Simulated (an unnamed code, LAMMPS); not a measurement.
# Hybrid functionals on amorphous Ga2O3 (100 atoms), part 3 of 4

Wanted: a ladder of functionals for amorphous Ga2O3 (100 atoms) at one geometry.

unnamed code; Kohn-Sham DFT, PBE, PAW (set soft_2), plane waves.

The cell: 40 Ga and 60 O. The quench rate of 200 K/ps far exceeds what a furnace or splat quench reaches. The network of bonds at the start is that of the classical potential that made the cell. The Brillouin zone is sampled at Γ only, in a cell whose shortest periodic width is 10 Å.

So far. Step 6 (Functional LDA): Forces differ from the reference by 104 meV/Å r.m.s., 28 % of their size; the pressure by -14 GPa and the gap by -0.084 eV. Step 7 (Functional PBE0): Forces differ from the reference by 115 meV/Å r.m.s., 31 % of their size; the pressure by -9.2 GPa and the gap by +2.5 eV. It took 6.7 min and 20 cycles; the reference's time can't be set against it, since the two runs asked for unlike analyses.

### Step 8. Functional PBEsol

PBEsol restores the gradient expansion of exchange for slowly varying densities and usually gives shorter bonds in solids than PBE.

This step: Kohn-Sham DFT, PBEsol, PAW (set soft_2), plane waves (unnamed code).

input.yaml reads:

```yaml
crystal:
  lattice:
    - [10.05578, 0.0, 0.0]
    - [0.0, 10.05578, 0.0]
    - [0.0, 0.0, 10.05578]
  atoms:
    [... the 100 atom lines of step 3 ...]
kpoints:
  mp_grid: { grid: [1, 1, 1] }
hamiltonian:
  xc: pbesol
scf:
  occupations: { method: fixed }
output:
  forces: true
  stress: true
  populations: true
  dos:
    method: { smearing: { sigma: 0.08 } }
    de: 0.1
    projected: { site_lists: { Ga: [Ga], O: [O] } }
  eigenvalues: true
```

Launch:

```
dft run input.yaml --threads 4 --pin off --max-ram 8192MiB --backend cpu --events-out ev --progress --plain --runs-dir out
```

Numbers of over 12 decimals in the logs are rounded to 6 here.

Log:

```text
[...]
Crystal: 100 atoms, lattice volume = 1016.828 Å³
Basis set: ecut = 420 eV, 19933 PW (Γ), exchange–correlation on 144×144×144 points (8 copies of the dense FFT grid, shifted against one another)
Bands: 540, of which v1, the nominal top of the filled ones, is band 440 counted from 1 (439 counted from 0)
Symmetry: 1 space group operations
[...]
k-points: 1
[...]
SCF iter   1: F=—  HF=-183399.024931 eV  |F-HF|=—  |Δ(HF+E_count)|=         —  Δρ=1.65e-2  dr2=2.12e0  ethr=1.77e-3  ⟨swp⟩=5.0  Hψ=1640  notcnv=0  defer=98
[...]
SCF iter   9: F=—  HF=-183398.416648 eV  |F-HF|=—  |Δ(HF+E_count)|=   8.50e-9  Δρ=3.45e-6  dr2=1.17e-7  ethr=1.17e-10  ⟨swp⟩=2.0  Hψ=889  notcnv=0  defer=91
SCF iter  10: F=-183398.416649 eV  HF=-183398.416649 eV  |F-HF|=7.74e-9  |Δ(HF+E_count)|=   5.33e-8  Δρ=1.63e-6  dr2=2.66e-8  ethr=1.14e-11  ⟨swp⟩=11.0  Hψ=2408  notcnv=0
SCF 1 converged in 10 iterations: F = -183398.416649 eV  dr2 = 2.66e-8
[...]
SCF converged after 10 iterations
Free energy (F): -183398.416649 eV
[...]
Internal energy: -183398.416649 eV  (E = F + TS)
E sigma→0 (E₀):  -183398.416649 eV
Fermi energy:    8.886742 eV
[...]
Σ components = -183398.416649   (vs F -183398.416649, Δ=0.00e0)
--- Forces (eV/Å), atoms counted from 1 ---
  atom   1  Ga    -0.27361439     0.60656171    -0.64042992
  atom   2  Ga    -0.32494236    -0.01223588    -0.33351471
  atom   3  Ga    -0.45686038    -0.52645473     0.35055941
  atom   4  Ga    -0.27000385    -0.47814736    -0.12385882
[...]
atom 100  O      0.07785961     0.04556680     0.11412874
  max |Σ_I F_I| component: 2.22e-5 eV/Å
--- Stress (GPa, compression-positive) ---
       -0.672790      -0.995070      -2.662733
       -0.995070      -3.543376       1.367636
       -2.662733       1.367636      -3.720731
  P = ⅓ Tr σ = -2.6456 GPa (-26.456 kbar)
--- Band table (eV) ---
[...]
--- Löwdin populations: 100 sites ---
  site symbol       q [e]
     0     Ga     12.0116
     1     Ga     12.0046
     2     Ga     11.9888
[...]
99      O      6.6076
  spilling = 0.003193 (of n_electrons = 880.000000)
```

The job ended after 24 s (4 threads of Arm Neoverse V2, shared host; peak memory 1.7 GiB).

Forces differ from the reference by 43 meV/Å r.m.s., 12 % of their size; the pressure by -7.2 GPa and the gap by -0.070 eV.

### Step 9. Another try, on a changed input

A doubtful change is made on purpose, to see how the program answers.

This step: Kohn-Sham DFT, PBE, PAW (set soft_2), plane waves (unnamed code).

input.yaml reads:

```yaml
crystal:
  lattice:
    - [8.044624, 0.0, 0.0]
    - [0.0, 8.044624, 0.0]
    - [0.0, 0.0, 8.044624]
  atoms:
    [... the 100 atom lines of step 3 ...]
kpoints:
  mp_grid: { grid: [1, 1, 1] }
hamiltonian:
  xc: pbe
scf:
  occupations: { method: fixed }
  max_iter: 60
output:
  forces: true
```

Log:

```text
[...]
Crystal: 100 atoms, lattice volume = 520.616 Å³
Basis set: ecut = 420 eV, 10131 PW (Γ), exchange–correlation on 108×108×108 points (8 copies of the dense FFT grid, shifted against one another)
Bands: 540, of which v1, the nominal top of the filled ones, is band 440 counted from 1 (439 counted from 0)
Symmetry: 1 space group operations
[...]
k-points: 1
[...]
SCF iter   1: F=—  HF=-184862.157881 eV  |F-HF|=—  |Δ(HF+E_count)|=         —  Δρ=2.56e-2  dr2=3.08e0  ethr=1.77e-3  ⟨swp⟩=5.0  Hψ=2285  notcnv=0  defer=97
[...]
SCF iter   9: F=-184861.185877 eV  HF=-184861.185877 eV  |F-HF|=3.14e-7  |Δ(HF+E_count)|=   3.12e-7  Δρ=7.89e-6  dr2=2.04e-7  ethr=5.92e-11  ⟨swp⟩=5.0  Hψ=2289  notcnv=0
SCF 1 converged in 9 iterations: F = -184861.185877 eV  dr2 = 2.04e-7
[...]
SCF converged after 9 iterations
Free energy (F): -184861.185877 eV
[...]
Internal energy: -184861.185877 eV  (E = F + TS)
E sigma→0 (E₀):  -184861.185877 eV
Fermi energy:    23.719357 eV
[...]
--- Forces (eV/Å), atoms counted from 1 ---
  atom   1  Ga     4.42982296     3.88790859     3.26844725
  atom   2  Ga     1.59734698     2.32324415    -0.61364517
  atom   3  Ga    -0.80379189     3.42109116    -3.96203085
  atom   4  Ga    -0.57288396    -1.00359176     1.27244250
  atom   5  Ga    -3.39670443    -3.05590519    -4.98523475
  atom   6  Ga    -2.82795687     1.18323222     5.09104737
  atom   7  Ga     1.63131710     0.11894064    -1.45938944
  atom   8  Ga     1.42334630    -0.56679607    -2.38622896
  atom   9  Ga     4.32558942     3.47105886    -1.32884704
  atom  10  Ga    -5.40421517    -2.56748995     2.78418242
  atom  11  Ga     1.98312152    -2.70943751    -5.24567417
  atom  12  Ga    -2.14244228     1.28804187    -2.48276949
  atom  13  Ga     1.39866971    -2.25140468    -2.78943527
  atom  14  Ga     2.36472432    -0.74775903    -1.13759344
[...]
atom  99  O      1.35260927     6.34491240    -2.12251586
  atom 100  O      5.26290079    -1.62228492    -3.72338817
  max |Σ_I F_I| component: 1.65e-4 eV/Å
```

The job ended after 10 s (4 threads; peak memory 1 GiB; 38 s of CPU time).

The run converged on the changed input; its numbers don't describe the system as set up.

The fault in the input: a lattice far too small (crystal.lattice = [[8.044624, 0.0, 0.0], [0.0, 8.044624, 0.0], [0.0, 0.0, 8.044624]]). The fix is to restore the lattice.

How far it lies from the reference, the plane-wave single point:

| Quantity | Value |
| --- | --- |
| r.m.s. difference of force components | 3991 meV/Å |
| longest difference of force vectors | 12540 meV/Å |
| force difference over r.m.s. force | 1083 % |

### Step 10. Changed: crystal.symmetry.detect = false

Changed here: crystal.symmetry.detect = false.

input.yaml reads:

```yaml
crystal:
  lattice:
    - [10.05578, 0.0, 0.0]
    - [0.0, 10.05578, 0.0]
    - [0.0, 0.0, 10.05578]
  atoms:
    [... the 100 atom lines of step 3 ...]
  symmetry: { detect: false }
kpoints:
  mp_grid: { grid: [1, 1, 1] }
hamiltonian:
  xc: pbe
scf:
  occupations: { method: fixed }
output:
  forces: true
  stress: true
  populations: true
  dos:
    method: { smearing: { sigma: 0.08 } }
    de: 0.1
    projected: { site_lists: { Ga: [Ga], O: [O] } }
  eigenvalues: true
```

Log:

```text
[...]
Crystal: 100 atoms, lattice volume = 1016.828 Å³
Basis set: ecut = 420 eV, 19933 PW (Γ), exchange–correlation on 144×144×144 points (8 copies of the dense FFT grid, shifted against one another)
Bands: 540, of which v1, the nominal top of the filled ones, is band 440 counted from 1 (439 counted from 0)
Symmetry: 1 space group operations
k-points: 1
[...]
SCF iter   1: F=—  HF=-185379.694269 eV  |F-HF|=—  |Δ(HF+E_count)|=         —  Δρ=2.78e-3  dr2=9.90e-2  ethr=1.77e-3  ⟨swp⟩=4.0  Hψ=1619  notcnv=0  defer=98
[...]
SCF iter   8: F=—  HF=-185379.684697 eV  |F-HF|=—  |Δ(HF+E_count)|=   5.45e-7  Δρ=5.27e-6  dr2=2.92e-7  ethr=2.16e-10  ⟨swp⟩=2.0  Hψ=836  notcnv=0  defer=92
SCF iter   9: F=-185379.684698 eV  HF=-185379.684698 eV  |F-HF|=4.10e-8  |Δ(HF+E_count)|=   1.69e-7  Δρ=3.10e-6  dr2=8.61e-8  ethr=1.14e-11  ⟨swp⟩=12.0  Hψ=2711  notcnv=0
SCF 1 converged in 9 iterations: F = -185379.684698 eV  dr2 = 8.61e-8
[...]
SCF converged after 9 iterations
Free energy (F): -185379.684698 eV
[...]
Internal energy: -185379.684698 eV  (E = F + TS)
E sigma→0 (E₀):  -185379.684698 eV
Fermi energy:    9.031484 eV
[...]
Σ components = -185379.684698   (vs F -185379.684698, Δ=0.00e0)
--- Forces (eV/Å), atoms counted from 1 ---
  atom   1  Ga    -0.23068254     0.64407361    -0.60649246
  atom   2  Ga    -0.29503821    -0.01167455    -0.35247578
  atom   3  Ga    -0.48139880    -0.49071171     0.32547785
  atom   4  Ga    -0.25558741    -0.48519875    -0.09459145
[...]
atom 100  O      0.14701847     0.00948638     0.08500571
  max |Σ_I F_I| component: 7.20e-5 eV/Å
--- Stress (GPa, compression-positive) ---
        6.565123      -0.942678      -2.688542
       -0.942678       3.622894       1.390822
       -2.688542       1.390822       3.462841
  P = ⅓ Tr σ = 4.5503 GPa (45.503 kbar)
--- Band table (eV) ---
[...]
--- Löwdin populations: 100 sites ---
  site symbol       q [e]
     0     Ga     11.9805
     1     Ga     11.9746
     2     Ga     11.9589
[...]
99      O      6.6283
  spilling = 0.003100 (of n_electrons = 880.000000)
```

Run time: 23 s. Hardware: 4 threads; peak memory 1.7 GiB.

Forces differ from the reference by 0 meV/Å r.m.s., 1.0e-4 % of their size.

### Step 11. Cost against change

Differences are against the plane-wave reference (Kohn-Sham DFT, PBE, PAW (set soft_2), plane waves), whose r.m.s. force component is 0.369 eV/Å. Times are for 4 threads of Arm Neoverse V2, shared host. The reference's time includes grids, which some other runs skip.

```csv
run,"Δ force, r.m.s. (meV/Å)",share of r.m.s. force (%),Δ pressure (GPa),Δ gap (eV),cycles,time,host memory (GiB)
reference,-,-,-,-,9,25 s,1.7
functional HSE06,114,31.0,-9.02,1.74,20,6.5 min,4.4
functional r2SCAN (500 eV),87.9,23.8,-8.70,0.620,10,48 s,3.1
functional LDA,104,28.2,-13.6,-0.0836,10,23 s,1.6
functional PBE0,115,31.2,-9.16,2.48,20,6.7 min,4.3
functional PBEsol,42.6,11.5,-7.20,-0.0699,10,24 s,1.7
crystal.symmetry.detect = false,0,1.0e-4,0,0,9,23 s,1.7
```

### Step 12. What the reference run shows

With the settings judged, the reference run is read for its physics.

Neighbours are counted within 2.50 Å (O-Ga).

Length of the force by element and coordination:

```csv
element,coordination,atoms,mean length of the force (eV/Å),spread,least,most
Ga,all,40,0.629,0.254,0.187,1.32
Ga,4,1,0.653,0,0.653,0.653
Ga,5,12,0.748,0.290,0.357,1.32
Ga,6,25,0.560,0.220,0.187,0.97
Ga,7,2,0.766,0.122,0.643,0.888
O,all,60,0.561,0.240,0.143,1.22
O,3,16,0.656,0.320,0.143,1.22
O,4,40,0.524,0.194,0.225,1.01
O,5,4,0.554,0.163,0.373,0.799
```

Löwdin charges by element and coordination (they lack the spilled electrons, 0.027 e an atom on average):

```csv
element,coordination,atoms,mean charge (e),spread,least,most
Ga,all,40,1.02,0.0173,0.992,1.08
Ga,4,1,1.08,0,1.08,1.08
Ga,5,12,1.03,0.0138,1.01,1.07
Ga,6,25,1.02,0.013,0.992,1.04
Ga,7,2,1.02,0.0048,1.02,1.02
O,all,60,-0.636,0.0174,-0.674,-0.607
O,3,16,-0.648,0.0139,-0.673,-0.621
O,4,40,-0.630,0.0165,-0.674,-0.607
O,5,4,-0.641,0.0054,-0.648,-0.634
```

Density of states as counts of states in windows of 1 eV (from the Fermi level), total and the larger projections:

```csv
from (eV),to (eV),total,O p,Ga s,Ga p,O s,Ga d
-18,-17,59.2,0.3,1.6,8.3,43.2,5.7
-17,-16,19.6,0.1,0.3,2.3,14.6,2.3
-16,-14,0.0,0.0,0.0,0.0,0.0,0.0
-14,-13,265.0,4.5,0.3,0.8,1.1,258.2
-13,-12,133.0,1.5,0.4,1.2,6.3,123.6
-12,-11,2.0,0.0,0.0,0.0,0.3,1.6
-11,-8,0.0,0.0,0.0,0.0,0.0,0.0
-8,-7,12.1,7.2,3.8,0.6,0.2,0.3
-7,-6,26.9,16.4,7.3,1.8,0.8,0.6
-6,-5,36.4,23.5,6.3,3.9,1.9,0.7
-5,-4,42.7,30.5,2.9,6.6,1.8,0.7
-4,-3,47.2,37.0,1.1,6.8,1.3,0.8
-3,-2,58.8,49.9,0.8,5.9,0.9,1.0
-2,-1,67.8,61.8,0.5,3.0,0.6,1.2
-1,0,66.6,63.5,0.2,1.0,0.3,0.9
0,1,1.4,1.3,0.0,0.0,0.0,0.0
1,2,2.0,0.1,1.2,0.0,0.7,0.0
2,4,0.0,0.0,0.0,0.0,0.0,0.0
4,5,18.9,5.3,7.9,2.6,2.7,0.0
```

The curve was stored every 0.10 eV, coarse against its broadening of 0.08 eV, so these counts are rough.

With fixed occupations the program's Fermi level is the highest filled level; weight inside the gap is the broadening of levels at its edges.

Between -20 and -18 eV lie 41 more states.

The levels nearest the highest filled one (over half full), pooled over k-points and spins:

```csv
level less the highest filled one (eV),occupation
-0.314,2
-0.254,2
-0.181,2
-0.173,2
-0.145,2
0,2
1.53,0
4.10,0
4.17,0
4.31,0
4.39,0
4.43,0
```

Electrostatic potential energy in the ab plane at fractional z = 0.273, with atoms of Ga and O within 0.2 Å of it. With pseudopotentials it is smooth inside the atoms' cores, unlike the true potential.

Ten even steps from '_' (-30 eV) to '@' (15 eV), each cell a mean:
```
##..__::##%%****##%%@@@@@@%%**==--==**%%**--**%%%%%%%%@@
**____..##%%%%%%**++##@@@@%%##++++**##@@@@@@@@%%%%%%%%%%
%%++--**%%@@@@##..__..##@@@@%%%%##%%@@@@@@@@@@@@%%%%%%%%
@@%%%%@@@@@@@@##..____##@@@@%%==::++@@@@@@@@@@@@%%%%%%@@
@@@@@@@@@@@@@@@@**==**@@@@@@##..__..##@@@@@@@@##::::++@@
@@@@@@@@%%%%@@@@@@@@@@@@@@@@%%::__--%%@@@@@@@@==____::%%
@@@@%%==..::%%@@@@@@@@@@@@@@@@%%##%%@@@@%%%%%%**::..++@@
@@@@##..____**@@@@@@@@@@@@@@@@@@@@@@@@%%%%##%%%%%%%%@@@@
**####==..--##%%%%%%@@@@@@@@@@@@@@@@@@%%%%%%%%@@@@@@%%##
====++##%%%%##**++**%%@@@@@@@@@@@@@@%%**##%%@@@@@@@@##++
----==##%%%%++==--==##%%@@@@@@@@@@@@**::--%%@@@@@@%%**==
====++##%%%%++==--==**@@@@@@@@@@@@@@##==++%%@@@@@@%%##++
****##%%%%%%##++++**%%@@@@@@@@@@@@@@@@%%%%####%%%%@@%%##
%%%%@@@@%%##%%%%##%%%%@@@@@@@@@@@@@@@@%%**====++##%%@@@@
@@@@@@@@@@@@@@@@@@@@@@@@@@@@@@@@@@@@@@##======--++%%@@@@
@@@@@@@@@@@@@@@@@@%%##**##%%@@@@@@@@@@##======--++%%@@@@
@@@@%%%%@@@@@@@@%%**==----++##@@@@@@@@%%**======##%%%%%%
==%%%%%%@@@@%%%%%%++--==--==**%%@@@@@@@@%%######%%**....
::%%@@@@%%==..::**++--==--==##@@@@@@@@@@@@@@@@@@@@==____
**@@@@@@%%::____++##++====**%%@@@@@@@@@@@@@@@@@@@@##--::
@@@@@@@@@@++::--##%%%%####****%%@@@@@@@@@@@@@@@@@@@@@@@@
@@@@@@@@@@%%####%%@@@@@@%%++--**%%@@@@@@%%##%%@@@@@@@@@@
@@@@@@@@@@##****##%%@@@@@@##****####%%%%--..--%%@@@@@@@@
@@##**%%%%##++++**%%@@@@@@%%##++==++##**..__..##%%@@@@@@
```
Columns run along a (10.1 Å; values clipped at the 3rd and 97th percentile), rows up along b (10.1 Å). Atoms in or near the plane, at fractional coordinates: Ga at (0.79, 0.36), Ga at (0.41, 0.25), O at (0.08, 0.94), O at (0.96, 0.22), O at (0.23, 0.18), O at (0.16, 0.68), O at (0.58, 0.79), O at (0.33, 0.86), O at (0.89, 0.76).

[end of part 3 of 4]

[Logs are printed without paths, hosts, clocks, repeated set-up lines and the standing remarks that a program may print on its own settings, such as how far it seeks lower states.]

[Hosts, paths, dates, database ids (printed as entryN), source tags and the programs' standing remarks are cut or masked in the printed files.]
